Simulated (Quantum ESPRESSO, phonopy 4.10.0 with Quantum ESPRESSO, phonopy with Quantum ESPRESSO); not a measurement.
# WS2, 1 layer: zone-centre modes from displaced atoms, part 2 of 2

Is this structure of WS2, 1 layer stable at the zone centre?

Quantum ESPRESSO 7.5; DFT PBEsol+D3(BJ), plane waves, GBRV ultrasoft pseudopotentials (first level; the others are named where they enter).

So far. Step 4 (From forces to phonons, Quantum ESPRESSO PBEsol+D3(BJ) …): The lowest optical mode at Γ lies at 298 cm⁻¹.

## (7) Force constants by phonopy, Quantum ESPRESSO PBEsol+D2 (own cell)

Level of this step: DFT PBEsol+D2, plane waves, GBRV ultrasoft pseudopotentials (phonopy 4.10.0 with Quantum ESPRESSO).

Contents of phonons.py:

```python
import numpy as np
import phonopy

ph = phonopy.load('phonopy_disp.yaml', produce_fc=False, is_nac=False)
f = np.load('forces.npy')
ph.forces = f - f.mean(axis=1, keepdims=True)
ph.produce_force_constants()
ph.symmetrize_force_constants()
ph.run_qpoints([[0, 0, 0]])
print('THz', np.round(ph.qpoints.frequencies[0], 3))
ph.set_irreps([0, 0, 0], degeneracy_tolerance=0.05)
ph.show_irreps()
```

Started as:

```
$ python phonons.py
```

The program printed:

```text
THz [-0.     0.     0.     8.872  8.872 10.706 10.706 12.515 13.219]

-------------------------------
  Irreducible representations
-------------------------------
q-point: [0. 0. 0.]
Point group: -6m2
Point group at q-point: -6m2

Original rotation matrices:

     1         2         3         4         5         6
 --------  --------  --------  --------  --------  --------
  1  0  0  -1  1  0   0 -1  0   1  0  0  -1  1  0   0 -1  0
  0  1  0  -1  0  0   1 -1  0   0  1  0  -1  0  0   1 -1  0
  0  0  1   0  0 -1   0  0  1   0  0 -1   0  0  1   0  0 -1

     7         8         9        10        11        12
 --------  --------  --------  --------  --------  --------
  0 -1  0   1  0  0  -1  1  0   0 -1  0   1  0  0  -1  1  0
 -1  0  0   1 -1  0   0  1  0  -1  0  0   1 -1  0   0  1  0
  0  0 -1   0  0  1   0  0 -1   0  0  1   0  0 -1   0  0  1

Transformation matrix:

 1.000  0.000  0.000
 0.000  1.000  0.000
 0.000  0.000  1.000

Rotation matrices after transformation matrix:

     E        S3        C3        sgh       C3        S3
 --------  --------  --------  --------  --------  --------
  1  0  0  -1  1  0   0 -1  0   1  0  0  -1  1  0   0 -1  0
  0  1  0  -1  0  0   1 -1  0   0  1  0  -1  0  0   1 -1  0
  0  0  1   0  0 -1   0  0  1   0  0 -1   0  0  1   0  0 -1

    C'2       sgv       C'2       sgv       C'2       sgv
 --------  --------  --------  --------  --------  --------
  0 -1  0   1  0  0  -1  1  0   0 -1  0   1  0  0  -1  1  0
 -1  0  0   1 -1  0   0  1  0  -1  0  0   1 -1  0   0  1  0
  0  0 -1   0  0  1   0  0 -1   0  0  1   0  0 -1   0  0  1

Character table:

  1 (  -0.000): Not found. Try adjusting tolerance value in IRREPS.
    ( 3,   0.0) ( 2, 180.0) ( 0,   0.0) ( 1,   0.0) ( 0,   0.0) ( 2, 180.0)
    ( 1, 180.0) ( 1,   0.0) ( 1, 180.0) ( 1,   0.0) ( 1, 180.0) ( 1,   0.0)

  4 (   8.872): E''
    ( 2,   0.0) ( 1,   0.0) ( 1, 180.0) ( 2, 180.0) ( 1, 180.0) ( 1,   0.0)
    ( 0,   0.0) ( 0,   0.0) ( 0,   0.0) ( 0,   0.0) ( 0,   0.0) ( 0,   0.0)

  6 (  10.706): E'
    ( 2,   0.0) ( 1, 180.0) ( 1, 180.0) ( 2,   0.0) ( 1, 180.0) ( 1, 180.0)
    ( 0,   0.0) ( 0,   0.0) ( 0,   0.0) ( 0,   0.0) ( 0,   0.0) ( 0,   0.0)

  8 (  12.515): A1'
    ( 1,   0.0) ( 1,   0.0) ( 1,   0.0) ( 1,   0.0) ( 1,   0.0) ( 1,   0.0)
    ( 1,   0.0) ( 1,   0.0) ( 1,   0.0) ( 1,   0.0) ( 1,   0.0) ( 1,   0.0)

  9 (  13.219): A2''
    ( 1,   0.0) ( 1, 180.0) ( 1,   0.0) ( 1, 180.0) ( 1,   0.0) ( 1, 180.0)
    ( 1, 180.0) ( 1,   0.0) ( 1, 180.0) ( 1,   0.0) ( 1, 180.0) ( 1,   0.0)
```

Numbers from this step:

* highest optical zone-centre mode (no LO-TO term): 440.9 cm⁻¹
* lowest optical zone-centre mode: 295.9 cm⁻¹

No LO-TO term; unit eigenvectors of the mass-weighted matrix. Modes at Γ, with each element's share of the kinetic energy:

```
mode  frequency (cm⁻¹)  W %  S %
   1               0.0   74   26
   2               0.0   74   26
   3               0.0   74   26
   4             295.9    0  100
   5             295.9    0  100
   6             357.1   26   74
   7             357.1   26   74
   8             417.4    0  100
   9             440.9   26   74
```

The highest optical mode goes from 443.0 cm⁻¹ in the first level to 440.9 cm⁻¹, in a cell 1.1 % larger, which alone would push it that way.

## (8) The two compared: Quantum ESPRESSO PBEsol+D3(BJ) GBRV ultrasoft 40 (own cell) and Quantum ESPRESSO PBEsol+D2 GBRV ultrasoft 40 (own cell)

Modes are matched by rank at each shared wavevector, so modes of unlike symmetry can be paired where their order differs.

Numbers from this step:

```yaml
root_mean_square_difference: 2.18 cm⁻¹
largest_difference: 2.34 cm⁻¹
```

Mode numbers are those of the first run; the acoustic modes at Γ are left out. Frequencies side by side, by row:

```
q (reciprocal lattice)  mode  Quantum ESPRESSO PBEsol+D3(BJ) GBRV ultrasoft 40 (own cell) (cm⁻¹)  Quantum ESPRESSO PBEsol+D2 GBRV ultrasoft 40 (own cell) (cm⁻¹)
                 0 0 0     4                                                               298.2                                                           295.9
                 0 0 0     5                                                               298.2                                                           295.9
                 0 0 0     6                                                               359.4                                                           357.1
                 0 0 0     7                                                               359.4                                                           357.1
                 0 0 0     8                                                               419.1                                                           417.4
                 0 0 0     9                                                                 443                                                           440.9
```

The largest difference on the solved modes is 2.3 cm⁻¹, 0.53 % of the first level's highest frequency.

## (9) The ladder

Results and cost are set side by side.

Optical modes at the zone centre, no LO-TO term; the CPU times of displaced-cell rows hold their relaxation where they had one. Levels:

```
                                                      level  volume (Å³/atom)  highest (cm⁻¹)  median (cm⁻¹)  lowest optical (cm⁻¹)  imaginary modes  CPU time (s)
Quantum ESPRESSO PBEsol+D3(BJ) GBRV ultrasoft 40 (own cell)             51.14             443          359.4                  298.2                0          1924
    Quantum ESPRESSO PBEsol+D2 GBRV ultrasoft 40 (own cell)             51.68           440.9          357.1                  295.9                0          2040
```

The highest mode spans 440.9 to 443.0 cm⁻¹ over the rows.

## (10) Outcome

```json
{
  "space group after relaxation": "P-6m2",
  "highest and lowest optical mode, Quantum ESPRESSO PBEsol+D3(BJ) GBRV ultrasoft 40 (own cell)": "443 and 298 cm⁻¹",
  "highest and lowest optical mode, Quantum ESPRESSO PBEsol+D2 GBRV ultrasoft 40 (own cell)": "441 and 296 cm⁻¹",
  "highest optical zone-centre mode (no LO-TO term) (first level)": "443.0 cm⁻¹"
}
```

**Reading.** With Quantum ESPRESSO PBEsol+D3(BJ) the optical modes of WS2 at the zone centre run from 298 to 443 cm⁻¹, so it is stable at Γ. Each in its own relaxed cell, Quantum ESPRESSO PBEsol+D2 GBRV ultrasoft 40 misses Quantum ESPRESSO PBEsol+D3(BJ) GBRV ultrasoft 40 by 0.49 % of its highest frequency (root mean square). Where modes are paired by rank, a crossing of modes can hide larger changes than these shares show. No row of the table has an imaginary mode at the zone centre; other wavevectors were not solved. These are harmonic frequencies at zero temperature: anharmonic shifts and linewidths and thermal expansion are left out. Spin-orbit coupling is left out, which can matter for the heavy elements here. The sheet is repeated along c with vacuum between and no cut of the Coulomb interaction. The cell holds a single layer. Volumes include the vacuum, so their changes are changes of area.

Wall times in the study that this comes from, which may hold more runs than are used here (Quantum ESPRESSO, WS2, 3 atoms, k-mesh 9×9×1), all on 8 threads of Arm Neoverse N1, shared host:

| run | level | supercell | wall time |
| --- | --- | --- | --- |
| relax cell and atoms | PBEsol+D3(BJ) | – | 2.7 min |
| forces on displaced supercells | PBEsol+D3(BJ) | 1×1×1 | 84 s |
| forces on displaced supercells | PBEsol+D2 | 1×1×1 | 97 s |

[Host names and launcher messages were left out of these logs when they were recorded.]

[Logs are printed without paths, hosts, clocks, repeated set-up lines and the standing remarks that a program may print on its own settings, such as how far it seeks lower states.]

[Hosts, paths, dates, database ids (printed as entryN), source tags and the programs' standing remarks are cut or masked in the printed files.]
